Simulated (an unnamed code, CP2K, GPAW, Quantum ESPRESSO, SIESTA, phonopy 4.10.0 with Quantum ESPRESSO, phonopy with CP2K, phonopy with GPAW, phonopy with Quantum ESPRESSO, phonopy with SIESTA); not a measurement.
# ScB (Pm-3m): zone-centre modes from displaced atoms

Aim: the zone-centre modes of ScB (Pm-3m) from the forces on displaced atoms, in more than one program.

Program: Quantum ESPRESSO 7.5. Level of theory: DFT LDA, scalar-relativistic, plane waves, JTH PAW pseudopotentials (first level). Results are calculated unless marked as measured.

The structure was built from a prototype and need not be the compound's stable phase.

## (1) Starting point

Symmetry: Pm-3m, No. 221, cubic system. The conventional cell has a = 3.232 Å, b = 3.232 Å, c = 3.232 Å, α = 90.00°, β = 90.00°, γ = 90.00°. Sc has 8 B at 2.80 Å nearest. Nearest to B lie 8 Sc at 2.80 Å. Farther neighbours are not listed.

## (2) A probe with smearing

A cheap run with smearing and empty bands tells whether the crystal has a gap, which sets the smearing width and the k meshes later on.

This step: DFT LDA, scalar-relativistic, plane waves, PAW; PAW set soft_1 (unnamed code).

Input file input.yaml:

```yaml
crystal:
  lattice:
    - [3.23161, 0.0, 0.0]
    - [0.0, 3.23161, 0.0]
    - [0.0, 0.0, 3.23161]
  atoms:
    - { symbol: Sc, position: [0.5, 0.5, 0.5] }
    - { symbol: B, position: [0.0, 0.0, 0.0] }
kpoints:
  mp_grid: { grid: [6, 6, 6] }
hamiltonian:
  xc: lda
  pseudopotentials: { kind: paw, paw: { folder: soft_1 }, xc_functional: pbe }
scf:
  occupations: { method: gaussian, width: 0.1 }
output:
  forces: true
  stress: true
  eigenvalues: true
```

On the command line:

```console
$ dft run input.yaml --threads 4 --pin off --max-ram 9216MiB --backend cpu --events-out ev --progress --plain --runs-dir out
```

Numbers of over 12 decimals in the logs are rounded to 6 here.

Output:

```text
Engine: dft, x86_64-unknown-linux-gnu
Pseudopotentials: kind: paw
Pseudopotential: Sc, paw, valence charge 11, recommended cutoff 420 eV (normal), soft_1/Sc.paw
Pseudopotential: B, paw, valence charge 3, recommended cutoff 420 eV (normal), soft_1/B.paw
Functional definition: SPW92
  exchange = slater_x
  correlation = pw_c
Crystal: 2 atoms, lattice volume = 33.749 Å³
Basis set: ecut = 420 eV, 691 PW (Γ)
Bands: 11, of which v1, the nominal top of the filled ones, is band 7 counted from 1 (6 counted from 0)
Symmetry: 48 space group operations
Space group: Pm-3m (ITA 221), of the structure as read, at distance tolerance 3.2e-5 Å
k-points: 20 of 216
Non-local potential: Sc, projectors of the file, l = 0: 3, l = 1: 2, l = 2: 3, l = 3: 1
Non-local potential: B, projectors of the file, l = 0: 2, l = 1: 2, l = 2: 1
PAW form: soft (Blöchl's): semilocal exchange-correlation on the pseudo side does not see the compensation charge
[...]
E_ewald      = -939.691253
  E_core_change = 0.350757  (= ΣΔE_core)
  E_smearing   = -0.007940  (= −TS)
  E_closure    = -0.000000  (closes the sum)
  Σ components = -2237.952768   (vs F -2237.952768, Δ=0.00e0)
--- Forces (eV/Å), atoms counted from 1 ---
  atom   1  Sc     0.00000000    -0.00000000     0.00000000
  atom   2  B     -0.00000000     0.00000000    -0.00000000
  max |Σ_I F_I| component: 2.92e-29 eV/Å
--- Stress (GPa, compression-positive) ---
      -24.094203       0.000000       0.000000
       -0.000000     -24.094203       0.000000
        0.000000       0.000000     -24.094203
  P = ⅓ Tr σ = -24.0942 GPa (-240.942 kbar)
--- Band table (eV; the first three rows and the last of 20) ---
  k-point 0: bands = [... 3 lower, -19.6792, -0.1678, 8.1122, 8.1122, 10.5408, 10.5408, 10.5408, 11.3421]
  k-point 1: bands = [... 3 lower, -19.6735, 0.2056, 7.4329, 8.2520, 9.7641, 9.7641, 10.4695, 11.3793]
  k-point 2: bands = [... 3 lower, -19.6620, 1.2284, 5.5315, 8.5582, 9.0174, 9.0174, 11.3683, 11.4549]
  k-point 19: bands = [... 3 lower, -19.8580, 5.4526, 5.6498, 5.6498, 5.6498, 12.2253, 12.2253, 13.7187]
[key lines of the parts left out:]
SCF converged after 7 iterations
Free energy (F): -2237.952768 eV
Fermi energy:    8.264618 eV
```

Run time: 1.6 s. Hardware: 4 threads of Intel Xeon at 2.50GHz (Skylake/Cascade Lake), shared host; peak memory 0.29 GiB.

Worked out from the results:

* pressure: -24.09 GPa
* volume per atom: 16.87 Å³
* gap on the k-mesh: 0 eV

No gap opens on this mesh, so smearing is kept; the start stands at -24 GPa.

## (3) Relaxing the cell, Quantum ESPRESSO LDA

A level has its own equilibrium cell, which is sought here; levels that aren't relaxed below take the first one's cell. Plane waves with JTH PAW potentials: the basis doesn't move with the atoms and converges with the cutoff.

This step: DFT LDA, scalar-relativistic, plane waves, JTH PAW pseudopotentials (Quantum ESPRESSO 7.5).

Input file relax.py:

```python
import os
import numpy as np
from ase.io import read, write
from ase.calculators.espresso import Espresso, EspressoProfile
from ase.constraints import FixSymmetry
from ase.optimize import BFGS
from ase.filters import FrechetCellFilter

def calculator(label):
    return Espresso(profile=EspressoProfile(command='mpirun -n 4 pw.x -nk 4', pseudo_dir=os.path.abspath('pseudo')), directory=label,
                    pseudopotentials={'Sc': 'Sc.upf', 'B': 'B.upf'}, kpts=(14, 14, 14),
                    input_data=dict(ecutwfc=54.0, ecutrho=270.0, occupations='smearing', smearing='fd', degauss=0.00735, conv_thr=1e-10,
                                    mixing_beta=0.7, electron_maxstep=200, tprnfor=True, tstress=True))

atoms = read('POSCAR')
atoms.set_constraint(FixSymmetry(atoms, symprec=1e-3))
atoms.calc = calculator('relax')
opt = BFGS(FrechetCellFilter(atoms), trajectory='relax.traj')
if not opt.run(fmax=0.002, steps=80):
    raise RuntimeError('relaxation not converged')
print('cell', atoms.cell.cellpar().round(4), 'volume per atom', round(atoms.get_volume() / len(atoms), 4))
```

Input file POSCAR:

```
Sc B 
 1.0000000000000000
     3.2316099999999999    0.0000000000000000    0.0000000000000000
     0.0000000000000000    3.2316099999999999    0.0000000000000000
     0.0000000000000000    0.0000000000000000    3.2316099999999999
 Sc  B  
   1   1
Direct
  0.5000000000000000  0.5000000000000000  0.5000000000000000
  0.0000000000000000  0.0000000000000000  0.0000000000000000
```

On the command line:

```console
$ python relax.py
```

Output:

```text
[clock times left out]
Step          Energy          fmax
BFGS:    0    -2236.172733        2.504291
BFGS:    1    -2236.425065        2.200705
BFGS:    2    -2237.051857        0.365643
BFGS:    3    -2237.063323        0.101406
BFGS:    4    -2237.064198        0.002632
BFGS:    5    -2237.064197        0.000135
cell [ 2.9042  2.9042  2.9042 90.     90.     90.    ] volume per atom 12.2478
```

Step by step:

```csv
step,energy less that of the first step (eV),volume (Å³)
1,0.0000,33.75
2,-0.2523,31.99
3,-0.8791,23.70
4,-0.8906,24.73
5,-0.8915,24.50
6,-0.8915,24.50
```

```csv
"conventional cell, symmetrised",before,after,change
a (Å),3.232,2.904,-10.1 %
b (Å),3.232,2.904,-10.1 %
c (Å),3.232,2.904,-10.1 %
volume (Å³/atom),16.87,12.25,-27.4 %
```

The relaxed structure:

```
CELL_PARAMETERS angstrom
2.90422 0.00000 0.00000
0.00000 2.90422 0.00000
0.00000 0.00000 2.90422
ATOMIC_POSITIONS crystal
Sc 0.50000 0.50000 0.50000
B 0.00000 0.00000 0.00000
```

Worked out from the results:

```
volume per atom : 12.25 Å³
```

The cutoff is raised for this step, since the stress converges more slowly than the forces and a low one would shrink the cell.

## (4) Forces on displaced atoms, Quantum ESPRESSO LDA (own cell)

At the zone centre all cells move alike, so single atoms of the unit cell are moved, by 0.01 Å along the few directions that symmetry leaves unlike.

Input file forces.py:

```python
import os
import numpy as np
from ase.io import read, write
from ase.calculators.espresso import Espresso, EspressoProfile
from glob import glob

def calculator(label):
    return Espresso(profile=EspressoProfile(command='mpirun -n 4 pw.x -nk 4', pseudo_dir=os.path.abspath('pseudo')), directory=label,
                    pseudopotentials={'Sc': 'Sc.upf', 'B': 'B.upf'}, kpts=(14, 14, 14),
                    input_data=dict(ecutwfc=40.0, ecutrho=200.0, occupations='smearing', smearing='fd', degauss=0.00735, conv_thr=1e-10,
                                    mixing_beta=0.7, electron_maxstep=200, tprnfor=True, tstress=False))

forces = []
for name in sorted(glob('POSCAR-*')):
    atoms = read(name, format='vasp')
    atoms.calc = calculator(name.replace('POSCAR', 'disp'))
    forces.append(atoms.get_forces())
    print(name, 'energy', round(atoms.get_potential_energy(), 6), 'eV  largest force', round(float(abs(forces[-1]).max()), 5), 'eV/A', flush=True)
np.save('forces.npy', np.array(forces))
```

Input file POSCAR:

```
Sc B 
 1.0000000000000000
     2.9042186999999990    0.0000000000000000    0.0000000000000000
     0.0000000000000000    2.9042186999999990    0.0000000000000000
     0.0000000000000000    0.0000000000000000    2.9042186999999990
 Sc  B  
   1   1
Direct
  0.5000000000000000  0.5000000000000000  0.5000000000000000
  0.0000000000000000  0.0000000000000000  0.0000000000000000
```

Input file displace.py:

```python
import phonopy
from phonopy.interface.calculator import read_crystal_structure, write_supercells_with_displacements

cell, info = read_crystal_structure('POSCAR', interface_mode='vasp')
ph = phonopy.Phonopy(cell, supercell_matrix=[1, 1, 1], primitive_matrix='P')
ph.generate_displacements(distance=0.01)
write_supercells_with_displacements('vasp', ph.supercell, ph.supercells_with_displacements)
ph.save('phonopy_disp.yaml')
print(len(ph.supercells_with_displacements), 'displaced supercells of', len(ph.supercell), 'atoms')
```

On the command line:

```console
$ python displace.py
$ python forces.py
```

Output:

```text
POSCAR-001 energy -2237.058962 eV  largest force 0.04183 eV/A
POSCAR-002 energy -2237.058962 eV  largest force 0.04181 eV/A
```

The largest force component is 0.042 eV/Å. The forces are taken at 40 Ry, well under the cutoff of the relaxation, so they carry a larger basis error.

## (5) Force constants by phonopy, Quantum ESPRESSO LDA (own cell)

Forces over shifts give the constants, symmetry fills in the rest, and the drift of the forces is removed so that the acoustic modes vanish at Γ.

Input file phonons.py:

```python
import numpy as np
import phonopy

ph = phonopy.load('phonopy_disp.yaml', produce_fc=False, is_nac=False)
f = np.load('forces.npy')
ph.forces = f - f.mean(axis=1, keepdims=True)
ph.produce_force_constants()
ph.symmetrize_force_constants()
ph.run_qpoints([[0, 0, 0]])
print('THz', np.round(ph.qpoints.frequencies[0], 3))
ph.set_irreps([0, 0, 0], degeneracy_tolerance=0.05)
ph.show_irreps()
```

On the command line:

```console
$ python phonons.py
```

Output:

```text
THz [ 0.    0.    0.   10.83 10.83 10.83]

-------------------------------
  Irreducible representations
-------------------------------
q-point: [0. 0. 0.]
Point group: m-3m
Point group at q-point: m-3m

Original rotation matrices:

     1         2         3         4         5         6
 --------  --------  --------  --------  --------  --------
  1  0  0  -1  0  0   0 -1  0   0  1  0  -1  0  0   1  0  0
  0  1  0   0 -1  0   1  0  0  -1  0  0   0 -1  0   0  1  0
  0  0  1   0  0 -1   0  0  1   0  0 -1   0  0  1   0  0 -1

     7         8         9        10        11        12
 --------  --------  --------  --------  --------  --------
  0  1  0   0 -1  0   1  0  0  -1  0  0   0 -1  0   0  1  0
 -1  0  0   1  0  0   0 -1  0   0  1  0  -1  0  0   1  0  0
  0  0  1   0  0 -1   0  0 -1   0  0  1   0  0 -1   0  0  1

    13        14        15        16        17        18
 --------  --------  --------  --------  --------  --------
 -1  0  0   1  0  0   0  1  0   0 -1  0   0  0  1   0  0 -1
  0  1  0   0 -1  0   1  0  0  -1  0  0   1  0  0  -1  0  0
  0  0 -1   0  0  1   0  0 -1   0  0  1   0  1  0   0 -1  0

    19        20        21        22        23        24
 --------  --------  --------  --------  --------  --------
  0  0  1   0  0 -1   0  0  1   0  0 -1   0  0  1   0  0 -1
  0 -1  0   0  1  0  -1  0  0   1  0  0   0  1  0   0 -1  0
  1  0  0  -1  0  0   0 -1  0   0  1  0  -1  0  0   1  0  0

    25        26        27        28        29        30
 --------  --------  --------  --------  --------  --------
  0  0 -1   0  0  1   0  0 -1   0  0  1   0  0 -1   0  0  1
  1  0  0  -1  0  0   0 -1  0   0  1  0  -1  0  0   1  0  0
  0 -1  0   0  1  0  -1  0  0   1  0  0   0  1  0   0 -1  0

    31        32        33        34        35        36
 --------  --------  --------  --------  --------  --------
  0  0 -1   0  0  1   0  1  0   0 -1  0   1  0  0  -1  0  0
[...]
37        38        39        40        41        42
 --------  --------  --------  --------  --------  --------
[...]
43        44        45        46        47        48
 --------  --------  --------  --------  --------  --------
[...]
Transformation matrix:

 1.000  0.000  0.000
 0.000  1.000  0.000
 0.000  0.000  1.000

Rotation matrices after transformation matrix:

     E         i        C4        S4       C4^2       sgh
 --------  --------  --------  --------  --------  --------
[...]
C4        S4       C4^2       sgh       C2        sgd
 --------  --------  --------  --------  --------  --------
[...]
C4^2       sgh       C2        sgd       C3        S6
 --------  --------  --------  --------  --------  --------
[...]
C2        sgd       C3        S6        C4        S4
 --------  --------  --------  --------  --------  --------
[...]
C3        S6        C2        sgd       C3        S6
 --------  --------  --------  --------  --------  --------
[...]
C4        S4        C3        S6        C4        S4
 --------  --------  --------  --------  --------  --------
[...]
0  1  0   0 -1  0   0  0  1   0  0 -1   0  0  1   0  0 -1
  1  0  0  -1  0  0   1  0  0  -1  0  0   0 -1  0   0  1  0

    C3        S6        C2        sgd       C3        S6
 --------  --------  --------  --------  --------  --------
  0 -1  0   0  1  0  -1  0  0   1  0  0   0 -1  0   0  1  0
  0  0  1   0  0 -1   0  0  1   0  0 -1   0  0 -1   0  0  1
 -1  0  0   1  0  0   0  1  0   0 -1  0   1  0  0  -1  0  0

    C2        sgd       C3        S6        C4        S4
 --------  --------  --------  --------  --------  --------
 -1  0  0   1  0  0   0  1  0   0 -1  0   1  0  0  -1  0  0
  0  0 -1   0  0  1   0  0 -1   0  0  1   0  0 -1   0  0  1
  0 -1  0   0  1  0  -1  0  0   1  0  0   0  1  0   0 -1  0

Character table:

  1 (   0.000): T1u
    ( 3,   0.0) ( 3, 180.0) ( 1,   0.0) ( 1, 180.0) ( 1, 180.0) ( 1,   0.0)
    ( 1,   0.0) ( 1, 180.0) ( 1, 180.0) ( 1,   0.0) ( 1, 180.0) ( 1,   0.0)
    ( 1, 180.0) ( 1,   0.0) ( 1, 180.0) ( 1,   0.0) ( 0,   0.0) ( 0,   0.0)
    ( 1, 180.0) ( 1,   0.0) ( 0,   0.0) ( 0,   0.0) ( 1,   0.0) ( 1, 180.0)
    ( 0,   0.0) ( 0,   0.0) ( 1, 180.0) ( 1,   0.0) ( 0,   0.0) ( 0,   0.0)
    ( 1,   0.0) ( 1, 180.0) ( 0,   0.0) ( 0,   0.0) ( 1,   0.0) ( 1, 180.0)
    ( 0,   0.0) ( 0,   0.0) ( 1, 180.0) ( 1,   0.0) ( 0,   0.0) ( 0,   0.0)
    ( 1, 180.0) ( 1,   0.0) ( 0,   0.0) ( 0,   0.0) ( 1,   0.0) ( 1, 180.0)

  4 (  10.830): T1u
    ( 3,   0.0) ( 3, 180.0) ( 1,   0.0) ( 1, 180.0) ( 1, 180.0) ( 1,   0.0)
    ( 1,   0.0) ( 1, 180.0) ( 1, 180.0) ( 1,   0.0) ( 1, 180.0) ( 1,   0.0)
    ( 1, 180.0) ( 1,   0.0) ( 1, 180.0) ( 1,   0.0) ( 0,   0.0) ( 0,   0.0)
    ( 1, 180.0) ( 1,   0.0) ( 0,   0.0) ( 0,   0.0) ( 1,   0.0) ( 1, 180.0)
    ( 0,   0.0) ( 0,   0.0) ( 1, 180.0) ( 1,   0.0) ( 0,   0.0) ( 0,   0.0)
    ( 1,   0.0) ( 1, 180.0) ( 0,   0.0) ( 0,   0.0) ( 1,   0.0) ( 1, 180.0)
    ( 0,   0.0) ( 0,   0.0) ( 1, 180.0) ( 1,   0.0) ( 0,   0.0) ( 0,   0.0)
    ( 1, 180.0) ( 1,   0.0) ( 0,   0.0) ( 0,   0.0) ( 1,   0.0) ( 1, 180.0)
```

Numbers from this step:

* highest optical zone-centre mode (no LO-TO term): 361.2 cm⁻¹
* lowest optical zone-centre mode: 361.2 cm⁻¹

No LO-TO term; unit eigenvectors of the mass-weighted matrix. The modes at Γ (shares of kinetic energy by element, %):

```csv
mode,frequency (cm⁻¹),symmetry,Sc %,B %
1,0.0,T1u,81,19
2,0.0,T1u,81,19
3,0.0,T1u,81,19
4,361.2,T1u,19,81
5,361.2,T1u,19,81
6,361.2,T1u,19,81
```

Displacements in mode 4 (361.2 cm⁻¹), the largest set to 1:
```
Sc1  0.00  0.00 -0.24
B2   0.00  0.00  1.00
```

The lowest optical mode at Γ lies at 361 cm⁻¹.

## (6) Relaxing the cell, GPAW LDA

A level has its own equilibrium cell, which is sought here; levels that aren't relaxed below take the first one's cell. Plane waves don't move with the atoms and converge with the cutoff; the PAW setups add fixed atomic parts.

This step: DFT LDA, scalar-relativistic, plane waves, GPAW PAW setups (GPAW 26.7.0).

Input file relax.py:

```python
import os
import numpy as np
from ase.io import read, write
from gpaw import GPAW, PW, FermiDirac
from ase.constraints import FixSymmetry
from ase.optimize import BFGS
from ase.filters import FrechetCellFilter

def calculator(label):
    return GPAW(mode=PW(850), xc='LDA', kpts={'size': (14, 14, 14), 'gamma': True}, occupations=FermiDirac(0.1),
                convergence={'forces': 1e-4, 'density': 1e-7}, maxiter=200, txt=label + '.txt')

atoms = read('POSCAR')
atoms.set_constraint(FixSymmetry(atoms, symprec=1e-3))
atoms.calc = calculator('relax')
opt = BFGS(FrechetCellFilter(atoms), trajectory='relax.traj')
if not opt.run(fmax=0.002, steps=80):
    raise RuntimeError('relaxation not converged')
print('cell', atoms.cell.cellpar().round(4), 'volume per atom', round(atoms.get_volume() / len(atoms), 4))
```

POSCAR is that of step 4.

On the command line:

```console
$ mpirun -n 4 gpaw python relax.py
```

Output:

```text
[clock times left out]
Step          Energy          fmax
BFGS:    0      -12.776835        0.026221
BFGS:    1      -12.776849        0.020261
BFGS:    2      -12.776854        0.000062
cell [ 2.9018  2.9018  2.9018 90.     90.     90.    ] volume per atom 12.2176
cell [ 2.9018  2.9018  2.9018 90.     90.     90.    ] volume per atom 12.2176
cell [ 2.9018  2.9018  2.9018 90.     90.     90.    ] volume per atom 12.2176
cell [ 2.9018  2.9018  2.9018 90.     90.     90.    ] volume per atom 12.2176
```

Little changed from the start: no atom moved by 0.005 Å and no cell edge by 0.1 %.

Worked out from the results:

```yaml
volume_per_atom: 12.22 Å³
```

Its volume is 0.2 % below that of the first level. The cutoff is raised for this step, since the stress converges more slowly than the forces and a low one would shrink the cell.

## (7) Forces on displaced atoms, GPAW LDA (own cell)

Input file forces.py:

```python
import os
import numpy as np
from ase.io import read, write
from gpaw import GPAW, PW, FermiDirac
from glob import glob
from ase.parallel import parprint, world

def calculator(label):
    return GPAW(mode=PW(650), xc='LDA', kpts={'size': (14, 14, 14), 'gamma': True}, occupations=FermiDirac(0.1),
                convergence={'forces': 1e-4, 'density': 1e-7}, maxiter=200, txt=label + '.txt')

forces = []
for name in sorted(glob('POSCAR-*')):
    atoms = read(name, format='vasp')
    atoms.calc = calculator(name.replace('POSCAR', 'disp'))
    forces.append(atoms.get_forces())
    parprint(name, 'energy', round(atoms.get_potential_energy(), 6), 'eV  largest force', round(float(abs(forces[-1]).max()), 5), 'eV/A', flush=True)
if world.rank == 0:
    np.save('forces.npy', np.array(forces))
```

Input file POSCAR:

```
Sc B 
 1.0000000000000000
     2.9018265000000003    0.0000000000000000    0.0000000000000000
     0.0000000000000000    2.9018265000000003    0.0000000000000000
     0.0000000000000000    0.0000000000000000    2.9018265000000003
 Sc  B  
   1   1
Direct
  0.5000000000000000  0.5000000000000000  0.5000000000000000
  0.0000000000000000  0.0000000000000000  0.0000000000000000
```

displace.py is that of step 4.

On the command line:

```console
$ python displace.py
$ mpirun -n 4 gpaw python forces.py
```

Output:

```text
POSCAR-001 energy -12.761029 eV  largest force 0.04178 eV/A
POSCAR-002 energy -12.761029 eV  largest force 0.04178 eV/A
```

Numbers from this step:

| Item | Value |
| --- | --- |
| net force left over, by displaced cell | 0, 0 eV/Å |

The largest force component is 0.042 eV/Å. The forces are taken at 650 eV, well under the cutoff of the relaxation, so they carry a larger basis error.

(Part 1 of 3 ends here.)

[Host names and launcher messages were left out of these logs when they were recorded.]

[Logs are printed without paths, hosts, clocks, repeated set-up lines and the standing remarks that a program may print on its own settings, such as how far it seeks lower states.]

[Hosts, paths, dates, database ids (printed as entryN), source tags and the programs' standing remarks are cut or masked in the printed files.]
